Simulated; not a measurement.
**Slab bands of 1T-BiTeBr, single**

Wanted: the bands of 1T-BiTeBr, single, and its levels against the vacuum.

Program: an electronic-structure code. Level of theory: plane-wave DFT, PBE-D3(BJ), built-in PAW, in the first sound run; inputs show where later runs differ. Results are calculated unless marked as measured.

### 1. The starting structure

The cell holds 3 atoms: 1 Br, 1 Bi and 1 Te. Its edges and angles: a = 4.296 Å, b = 4.296 Å, c = 37.211 Å, α = 90.0°, β = 90.0°, γ = 120.0°. Vacuum lies along c.

### 2. Relaxation

The starting cell is a guess, so the in-plane lattice and the atoms are relaxed first, with the slab cut off from its images along the normal.

input.yaml reads:

```yaml
crystal:
  lattice:
    - [4.2965, 0.0, 0.0]
    - [-2.14825, 3.7208781474, 0.0]
    - [0.0, 0.0, 37.210823101]
  atoms:
    - { symbol: Br, position: [0.6666666667, 0.3333333333, 0.458200023] }
    - { symbol: Bi, position: [0.0, 0.0, 0.4975467942] }
    - { symbol: Te, position: [0.3333333333, 0.6666666667, 0.541799977] }
  periodic: [true, true, false]
kpoints:
  mp_grid: { grid: [12, 12, 1] }
hamiltonian:
  xc: pbe
  dispersion: d3bj
scf:
  occupations: { method: fermi_dirac, width: 0.1 }
  convergence: { dr2_threshold: 1.0e-09 }
relax:
  f_tol: 0.01
  max_steps: 60
  cell: {}
output:
  write_potential: true
  write_density: true
  volumetric_format: npy
```

Launch:

```console
$ dft run input.yaml --threads 2 --pin off --max-ram 3072MiB --backend cpu --events-out ev --progress --plain --runs-dir out
```

Numbers of over 12 decimals in the logs are rounded to 6 here.

What it wrote:

```text
Warning: relax.cell: scf.convergence.dr2_threshold = 1e-9 eV is looser than the 1.7452648399e-10 eV advised for a relaxation that steers and ends on the stress (1e-10 eV for each atom of the cell: 3, times the square of relax.cell.stress_2d_tol = 0.05 N/m over 13.1 Å (the atoms' height at the walk's start and 5 Å past either face), 3.814e-2 GPa, over a crystal's default 0.05). What an SCF threshold leaves in a stress goes as its square root, and in the free energy as the threshold itself, and one threshold admits the most on a small cell: [figures from the program's tests cut] Set scf.convergence.dr2_threshold to 1.7452648399e-10 eV or tighter. [rest of the remark cut]
Engine: dft, aarch64-unknown-linux-gnu
Pseudopotentials: kind: paw
Pseudopotential: Br, paw, valence charge 7, recommended cutoff 420 eV (normal), Br.paw
Pseudopotential: Bi, paw, valence charge 15, recommended cutoff 420 eV (normal), Bi.paw
Pseudopotential: Te, paw, valence charge 16, recommended cutoff 420 eV (normal), Te.paw
Functional definition: PBE
  parameter kappa = 0.804
  parameter beta = 0.066725
  exchange = pbe_x(kappa = kappa, mu = beta*pi^2/3)
  correlation = pbe_c(beta = beta)
Crystal: 3 atoms, lattice volume = 594.880 Å³
Basis set: ecut = 420 eV, 11567 PW (Γ), exchange–correlation on 60×60×500 points (8 copies of the dense FFT grid, shifted against one another)
Bands: 23, of which v1, the nominal top of the filled ones, is band 19 counted from 1 (18 counted from 0)
Symmetry: 6 space group operations
Space group: P3m1 (ITA 156), of the structure as read, at distance tolerance 8.4e-5 Å
k-points: 19 of 144 (time reversal used)
Non-local potential: Br, projectors of the file, l = 0: 2, l = 1: 2, l = 2: 2
Non-local potential: Bi, projectors of the file, l = 0: 2, l = 1: 2, l = 2: 2, l = 3: 2
Non-local potential: Te, projectors of the file, l = 0: 2, l = 1: 2, l = 2: 2, l = 3: 2
PAW form: soft (Blöchl's): semilocal exchange-correlation on the pseudo side does not see the compensation charge
PAW one-centre angular grid: Br, 110 points (default); XC on 64 Gauss nodes
PAW one-centre angular grid: Bi, 590 points (default); XC on 64 Gauss nodes
PAW one-centre angular grid: Te, 590 points (default); XC on 64 Gauss nodes
Initial density: superposition of atomic densities (neutral atoms: chi_scale 0, normalization atom), corrected by the library's trained network
Initial wavefunctions: pseudopotential atomic-orbital guess
Functional: x = pbe(κ = 0.804, μ = 0.219515), c = pbe(β = 0.066725)
SCF iter   1: F=—  HF=-22161.592469 eV  |F-HF|=—  |Δ(HF+E_count)|=         —  Δρ=8.97e-4  dr2=8.64e-2  ethr=1.77e-3  ⟨swp⟩=16.3  Hψ=3636  notcnv=0
preconditioner: auto → Resta (q_TF=auto, 1.725 Å⁻¹)  ε∞=1.5  [insulator: Δε(μ)=1.427 eV  Ē_g=9.112 eV  σ=0.100 eV  W_gap=0.99  n_scr=50 (ndim 8)  ℏωp=6.4 eV  f_vac=0.808  D(μ)=0.00/eV (n_scr^D=0)  ε∞_Penn≈1.5  vacuum switching on, ρ_ref=6.0e-3 e/Å³]
SCF iter   2: F=—  HF=-22161.630535 eV  |F-HF|=—  |Δ(HF+E_count)|=   3.81e-2  Δρ=2.51e-3  dr2=4.76e-1  ethr=2.27e-4  ⟨swp⟩=5.0  Hψ=1283  notcnv=0  recentre
SCF iter   3: F=—  HF=-22161.585344 eV  |F-HF|=—  |Δ(HF+E_count)|=   4.52e-2  Δρ=4.37e-4  dr2=7.97e-3  ethr=2.27e-4  ⟨swp⟩=4.5  Hψ=1036  notcnv=0
SCF iter   4: F=—  HF=-22161.585080 eV  |F-HF|=—  |Δ(HF+E_count)|=   2.65e-4  Δρ=1.88e-4  dr2=6.02e-4  ethr=2.10e-5  ⟨swp⟩=3.1  Hψ=901  notcnv=0
SCF iter   5: F=—  HF=-22161.585052 eV  |F-HF|=—  |Δ(HF+E_count)|=   2.83e-5  Δρ=1.08e-4  dr2=9.16e-5  ethr=1.58e-6  ⟨swp⟩=2.6  Hψ=674  notcnv=0
SCF iter   6: F=—  HF=-22161.585129 eV  |F-HF|=—  |Δ(HF+E_count)|=   7.69e-5  Δρ=2.99e-5  dr2=9.19e-6  ethr=2.41e-7  ⟨swp⟩=2.7  Hψ=855  notcnv=0
SCF iter   7: F=—  HF=-22161.585135 eV  |F-HF|=—  |Δ(HF+E_count)|=   6.68e-6  Δρ=1.27e-5  dr2=2.22e-6  ethr=2.42e-8  ⟨swp⟩=3.0  Hψ=888  notcnv=0
SCF iter   8: F=—  HF=-22161.584945 eV  |F-HF|=—  |Δ(HF+E_count)|=   1.90e-4  Δρ=3.07e-6  dr2=1.13e-7  ethr=5.83e-9  ⟨swp⟩=2.1  Hψ=779  notcnv=0
SCF iter   9: F=—  HF=-22161.584945 eV  |F-HF|=—  |Δ(HF+E_count)|=  7.46e-10  Δρ=9.24e-7  dr2=1.35e-8  ethr=2.99e-10  ⟨swp⟩=3.4  Hψ=923  notcnv=0
SCF iter  10: F=-22161.584945 eV  HF=-22161.584945 eV  |F-HF|=5.17e-10  |Δ(HF+E_count)|=   2.55e-9  Δρ=2.60e-7  dr2=5.34e-10  ethr=2.63e-12  ⟨swp⟩=11.0  Hψ=3953  notcnv=0
SCF 1 converged in 10 iterations: F = -22161.584945 eV  dr2 = 5.34e-10
  greatest PAW one-centre occupation: 0.998 electrons in one spin orbital (limit 2), on the Te atom at site 2 (counted from 0), in its partial waves of l = 2
relax step   1: F+E_penalty+E_count = -22161.58494542 eV  Δ(F+E_penalty+E_count) = +0.000e0 eV  max|allowed force component| = 1.622e0 eV/Å  Δτ_max = 0.0000 Å  P = +3.274 N/m  Ω = 594.880 Å³  fix = [c, alpha, beta]  reactions: c +0.000 N/m  (10 SCF iters, accepted)
Crystal: 3 atoms, lattice volume = 600.228 Å³
Basis set: ecut = 420 eV, 11699 PW (Γ), exchange–correlation on 60×60×500 points (8 copies of the dense FFT grid, shifted against one another)
Initial density: handed on by an earlier stage of this run
Initial wavefunctions: those handed on with the density
iter 1 solved again at ethr=3.98e-4 eV; its pass at ethr=3.10e-3 eV (dr2=1.51e-1 eV) is discarded
SCF iter   1: F=—  HF=-22161.921027 eV  |F-HF|=—  |Δ(HF+E_count)|=         —  Δρ=2.06e-3  dr2=1.81e-1  ethr=3.98e-4  ⟨swp⟩=2.1  Hψ=3223  notcnv=0
eigensolver tolerance schedule calibrated: the retry pair's looser diagonalisation under-reported the residual by θ = 0.16 (0.18/decade); ethr = c·dr2/N_el runs at the constant in force after the calibration composes with the one it found (an armed cap, an earlier calibration), c = 3.0e-2
preconditioner: auto → Resta (q_TF=auto, 1.722 Å⁻¹)  ε∞=1.6  [insulator: Δε(μ)=1.593 eV  Ē_g=7.748 eV  σ=0.100 eV  W_gap=1.00  n_scr=50 (ndim 8)  ℏωp=6.1 eV  f_vac=0.799  D(μ)=0.00/eV (n_scr^D=0)  ε∞_Penn≈1.6  vacuum switching on, ρ_ref=4.4e-3 e/Å³]
SCF iter   2: F=—  HF=-22161.972712 eV  |F-HF|=—  |Δ(HF+E_count)|=   5.17e-2  Δρ=3.40e-3  dr2=8.36e-1  ethr=1.42e-4  ⟨swp⟩=4.7  Hψ=1302  notcnv=0  recentre
SCF iter   3: F=—  HF=-22161.900599 eV  |F-HF|=—  |Δ(HF+E_count)|=   7.21e-2  Δρ=1.18e-3  dr2=3.45e-2  ethr=1.42e-4  ⟨swp⟩=4.0  Hψ=1011  notcnv=0
SCF iter   4: F=—  HF=-22161.896286 eV  |F-HF|=—  |Δ(HF+E_count)|=   4.31e-3  Δρ=4.31e-4  dr2=8.39e-4  ethr=2.72e-5  ⟨swp⟩=2.9  Hψ=707  notcnv=0
SCF iter   5: F=—  HF=-22161.896353 eV  |F-HF|=—  |Δ(HF+E_count)|=   6.71e-5  Δρ=9.73e-5  dr2=8.10e-5  ethr=6.62e-7  ⟨swp⟩=3.0  Hψ=970  notcnv=0
SCF iter   6: F=—  HF=-22161.896361 eV  |F-HF|=—  |Δ(HF+E_count)|=   8.10e-6  Δρ=3.34e-5  dr2=5.29e-6  ethr=6.39e-8  ⟨swp⟩=3.0  Hψ=897  notcnv=0
[...]
SCF iter   2: F=—  HF=-22161.926940 eV  |F-HF|=—  |Δ(HF+E_count)|=   7.38e-3  Δρ=1.26e-3  dr2=1.18e-1  ethr=5.16e-5  ⟨swp⟩=3.4  Hψ=805  notcnv=0  recentre
SCF iter   3: F=—  HF=-22161.917163 eV  |F-HF|=—  |Δ(HF+E_count)|=   9.78e-3  Δρ=4.21e-4  dr2=4.99e-3  ethr=5.16e-5  ⟨swp⟩=2.6  Hψ=674  notcnv=0
SCF iter   4: F=—  HF=-22161.916571 eV  |F-HF|=—  |Δ(HF+E_count)|=   5.92e-4  Δρ=1.77e-4  dr2=1.34e-4  ethr=1.31e-5  ⟨swp⟩=1.9  Hψ=579  notcnv=0
SCF iter   5: F=—  HF=-22161.916570 eV  |F-HF|=—  |Δ(HF+E_count)|=   1.56e-6  Δρ=4.42e-5  dr2=7.75e-6  ethr=3.52e-7  ⟨swp⟩=3.1  Hψ=761  notcnv=0
SCF iter   6: F=—  HF=-22161.916584 eV  |F-HF|=—  |Δ(HF+E_count)|=   1.49e-5  Δρ=1.82e-5  dr2=1.31e-6  ethr=2.04e-8  ⟨swp⟩=3.3  Hψ=812  notcnv=0
SCF iter   7: F=—  HF=-22161.916393 eV  |F-HF|=—  |Δ(HF+E_count)|=   1.91e-4  Δρ=2.08e-6  dr2=2.21e-8  ethr=3.46e-9  ⟨swp⟩=3.0  Hψ=832  notcnv=0
SCF iter   8: F=—  HF=-22161.916393 eV  |F-HF|=—  |Δ(HF+E_count)|=   2.82e-8  Δρ=5.15e-7  dr2=1.23e-9  ethr=5.81e-11  ⟨swp⟩=3.1  Hψ=898  notcnv=0
SCF iter   9: F=-22161.916393 eV  HF=-22161.916393 eV  |F-HF|=1.09e-11  |Δ(HF+E_count)|=   3.54e-9  Δρ=1.43e-7  dr2=1.75e-10  ethr=2.63e-12  ⟨swp⟩=11.8  Hψ=3384  notcnv=0
SCF 3 converged in 9 iterations: F = -22161.916393 eV  dr2 = 1.75e-10
relax step   3: F+E_penalty+E_count = -22161.91639308 eV  Δ(F+E_penalty+E_count) = -2.022e-2 eV  max|allowed force component| = 1.661e-1 eV/Å  Δτ_max = 0.0668 Å  P = -0.380 N/m  Ω = 599.505 Å³  energy of the carried Pulay correction = -1.191e-4 eV  fix = [c, alpha, beta]  reactions: c -0.000 N/m  (9 SCF iters, accepted)
[...]
relax step   4: F+E_penalty+E_count = -22161.91984896 eV  Δ(F+E_penalty+E_count) = -3.456e-3 eV  max|allowed force component| = 4.273e-2 eV/Å  Δτ_max = 0.0144 Å  P = -0.262 N/m  Ω = 595.436 Å³  energy of the carried Pulay correction = -1.435e-5 eV  fix = [c, alpha, beta]  reactions: c -0.000 N/m  (8 SCF iters, accepted)
[...]
relax step   5: F+E_penalty+E_count = -22161.92161627 eV  Δ(F+E_penalty+E_count) = -1.767e-3 eV  max|allowed force component| = 2.328e-2 eV/Å  Δτ_max = 0.0145 Å  P = -0.043 N/m  Ω = 588.790 Å³  energy of the carried Pulay correction = +1.582e-4 eV  fix = [c, alpha, beta]  reactions: c -0.000 N/m  (9 SCF iters, accepted)
[...]
relax step   6: F+E_penalty+E_count = -22161.92170569 eV  Δ(F+E_penalty+E_count) = -8.942e-5 eV  max|allowed force component| = 5.893e-3 eV/Å  Δτ_max = 0.0015 Å  P = -0.005 N/m  Ω = 587.797 Å³  energy of the carried Pulay correction = +1.841e-4 eV  fix = [c, alpha, beta]  reactions: c -0.000 N/m  (7 SCF iters, accepted)
Initial wavefunctions: pseudopotential atomic-orbital guess (no wavefunctions were taken with the density)
iter 1 solved again at ethr=2.41e-6 eV; its pass at ethr=3.10e-3 eV (dr2=9.17e-4 eV) is discarded
SCF iter   1: F=—  HF=-22161.921727 eV  |F-HF|=—  |Δ(HF+E_count)|=         —  Δρ=5.38e-6  dr2=4.41e-8  ethr=2.41e-6  ⟨swp⟩=5.0  Hψ=4896  notcnv=0
eigensolver tolerance schedule: the retry pair's looser diagonalisation over-reported the residual by 20781.94 of it (diagonalisation noise at an unbounded share of the residual, at the tolerance the schedule requests for it); recorded, not acted on — ethr = c·dr2/N_el stays at c = 1.0e-1
preconditioner: auto → Resta (q_TF=auto, 1.728 Å⁻¹)  ε∞=1.6  [insulator: Δε(μ)=1.737 eV  Ē_g=8.715 eV  σ=0.100 eV  W_gap=1.00  n_scr=38 (ndim 8)  ℏωp=6.5 eV  f_vac=0.796  D(μ)=0.00/eV (n_scr^D=0)  ε∞_Penn≈1.6  vacuum switching on, ρ_ref=5.5e-3 e/Å³]
SCF iter   2: F=—  HF=-22161.921528 eV  |F-HF|=—  |Δ(HF+E_count)|=   1.99e-4  Δρ=2.82e-6  dr2=7.31e-8  ethr=1.16e-10  ⟨swp⟩=6.2  Hψ=1815  notcnv=0
SCF iter   3: F=—  HF=-22161.921528 eV  |F-HF|=—  |Δ(HF+E_count)|=   1.01e-8  Δρ=2.16e-6  dr2=1.61e-7  ethr=1.16e-10  ⟨swp⟩=3.3  Hψ=886  notcnv=0
SCF iter   4: F=—  HF=-22161.921528 eV  |F-HF|=—  |Δ(HF+E_count)|=   8.09e-9  Δρ=8.29e-7  dr2=1.88e-8  ethr=1.16e-10  ⟨swp⟩=2.9  Hψ=717  notcnv=0
SCF iter   5: F=-22161.921528 eV  HF=-22161.921528 eV  |F-HF|=1.46e-10  |Δ(HF+E_count)|=  7.20e-10  Δρ=2.95e-7  dr2=4.11e-10  ethr=2.63e-12  ⟨swp⟩=17.7  Hψ=4517  notcnv=0
SCF 7 converged in 5 iterations: F = -22161.921528 eV  dr2 = 4.11e-10
relax step   7: F+E_penalty+E_count = -22161.92152802 eV  Δ(F+E_penalty+E_count) = +1.777e-4 eV  max|allowed force component| = 5.931e-3 eV/Å  Δτ_max = 0.0000 Å  P = -0.005 N/m  Ω = 587.797 Å³  fix = [c, alpha, beta]  reactions: c -0.000 N/m  stress off target by 5.45e-3 N/m on what of the cell is left free  SCF on the basis re-selected at this cell (its energy is not comparable with the rows above)  (5 SCF iters)
basis re-selected at this cell: Δ(F+E_penalty+E_count) = +1.777e-4 eV, ΔP = -0.001 N/m vs the last step (what re-selecting the basis moved, of the pressure what is left beyond the Pulay correction that the steps carried, after the strain that the cell walked since its last selection, with what the two solves' SCF thresholds leave and, on support functions, any second-order correction that the steps lacked; it is no m [...]
WARN: The output density's exchange-correlation potential varies sharply where the density is thin. Do not read a vacuum level from v_tot or v_xc, or from such a field of the output density. On a cell that repeats whose density bears no net charge and no dipole along the vacuum's axis use v_es (v_loc + v_h of the components); under efield.dipole_correction with no amplitude use v_es + v_field, which holds any externa [...]
SCF converged after 5 iterations
Free energy (F): -22161.921528 eV
Harris-Foulkes:  -22161.921528 eV  (|F-HF|=1.46e-10)
Internal energy: -22161.921499 eV  (E = F + TS)
E sigma→0 (E₀):  -22161.921513 eV
Entropy (-TS):   -0.000029 eV (-0.010 meV/atom)
Fermi energy:    -5.091922 eV
--- Per-component energies (eV) ---
  E_band       = -899.120878
  E_kinetic    = 613.759941
  E_local      = -66554.237983  (includes V_loc(G=0)·N_el)
  E_nonlocal   = 321.754390
  E_hartree    = 32874.115160
  E_xc         = -539.793501
  E_vxc        = -351.258367  (∫ρ·V_xc dr)
  E_paw        = -17571.674784  (= ΣΔE_a)
  E_vpaw       = -677.369715  (= ΣTr[D̂ρ^β])
  E_aug_tail   = -0.000609  (compensation charges beyond the density's cutoff)
  E_ewald      = 28694.904922
  E_disp       = -0.749034  (pairwise vdW)
  E_smearing   = -0.000029  (= −TS)
  E_closure    = 0.000000  (closes the sum)
  Σ components = -22161.921528   (vs F -22161.921528, Δ=0.00e0)
--- Forces (eV/Å), atoms counted from 1 ---
  atom   1  Br     0.00000000     0.00000000     0.00356366
  atom   2  Bi    -0.00000000    -0.00000000    -0.00593135
  atom   3  Te    -0.00000000     0.00000000     0.00236637
  max |Σ_I F_I| component: 1.32e-6 eV/Å
--- 2D stress c σ (N/m, compression-positive) ---
       -0.005449       0.000000      -0.000000
        0.000000      -0.005449       0.000000
       -0.000000       0.000000      -0.000000
  P = ½ c Tr σ = -0.0054 N/m
--- Band table (eV; the first three rows and the last of 19) ---
  k-point 0: bands = [... 15 lower, -7.6136, -6.5142, -6.2647, -6.2647, -4.3774, -3.4582, -3.4582, -0.8840]
  k-point 1: bands = [... 15 lower, -7.6814, -6.8035, -6.3263, -6.1941, -4.0310, -3.4792, -3.3465, -0.7911]
  k-point 2: bands = [... 15 lower, -7.8587, -7.1935, -6.4681, -6.1462, -3.8865, -3.0915, -2.9884, -0.5794]
  k-point 18: bands = [... 15 lower, -9.1585, -7.4414, -7.1150, -6.5871, -3.1609, -2.3317, -2.0730, 1.1082]
  the weakly bound empty levels are not read free of the cell's end (no_gap_told)
--- Relaxed structure (6 steps of the walk, 6 accepted, 1 SCFs on fresh bases) ---
  F+E_penalty+E_count = -22161.92152802 eV   max|allowed force component| = 5.931e-3 eV/Å   (the final SCF, on the basis selected at the relaxed cell)
  cell:  # Å, volume = 587.7975 Å³
    - [4.270846, 0.0, 0]
    - [-2.135423, 3.698661, 0]
    - [0, 0, 37.210823101]
  atoms:
    - { symbol: Br, position: [0.666667, 0.333333, 0.450382] }
    - { symbol: Bi, position: [0, 0, 0.499764] }
    - { symbol: Te, position: [0.333333, 0.666667, 0.547401] }
```

It took 1.7 min on 2 threads of Arm Neoverse V1, shared host; peak memory 0.78 GiB.

Relaxation path:

```
step  energy less that of the first step (eV)  largest force component (eV/Å)  volume (Å³)
   1                                   0.0000                          1.6215       594.88
   2                                  -0.3112                          0.4035       600.23
   3                                  -0.3314                          0.1661       599.51
   4                                  -0.3349                          0.0427       595.44
   5                                  -0.3367                          0.0233       588.79
   6                                  -0.3368                          0.0059       587.80
  7*                                  -0.3366                          0.0059       587.80
```

Relaxation steps marked * repeat the geometry before them on a plane-wave basis chosen anew for their cell, so energy and pressure can jump there.

The run keeps the 6 symmetry operations that it works with, so distortions that break them were not tested.

```
cell as run  before  after  change
      a (Å)   4.296  4.271  -0.6 %
      b (Å)   4.296  4.271  -0.6 %
```

The atoms that moved most (Å, along periodic axes as changes of fractional coordinates times the final cell, across vacuum about the mean position):

```
atom     dx     dy      dz  length
 Br1  0.000  0.000  -0.291   0.291
 Te3  0.000  0.000   0.208   0.208
 Bi2  0.000  0.000   0.083   0.083
```

Final coordinates:

```xyz
3
Lattice="4.2708 0.0000 0.0000 -2.1354 3.6987 0.0000 0.0000 0.0000 37.2108" Properties=species:S:1:pos:R:3
Br    2.1354    1.2329   16.7591
Bi    0.0000    0.0000   18.5966
Te    0.0000    2.4658   20.3692
```

The lattice constant a goes from 4.296 to 4.271 Å.

(Continued in part 2 of 3.)

[Logs are printed without paths, hosts, clocks, repeated set-up lines and the standing remarks that a program may print on its own settings, such as how far it seeks lower states.]

[Hosts, paths, dates, database ids (printed as entryN), source tags and the programs' standing remarks are cut or masked in the printed files.]

[Maps of the electrostatic potential energy from the program leave out the sawtooth potential of an applied field or a dipole correction, so their vacuum need not be flat; planar profiles and work functions include it.]
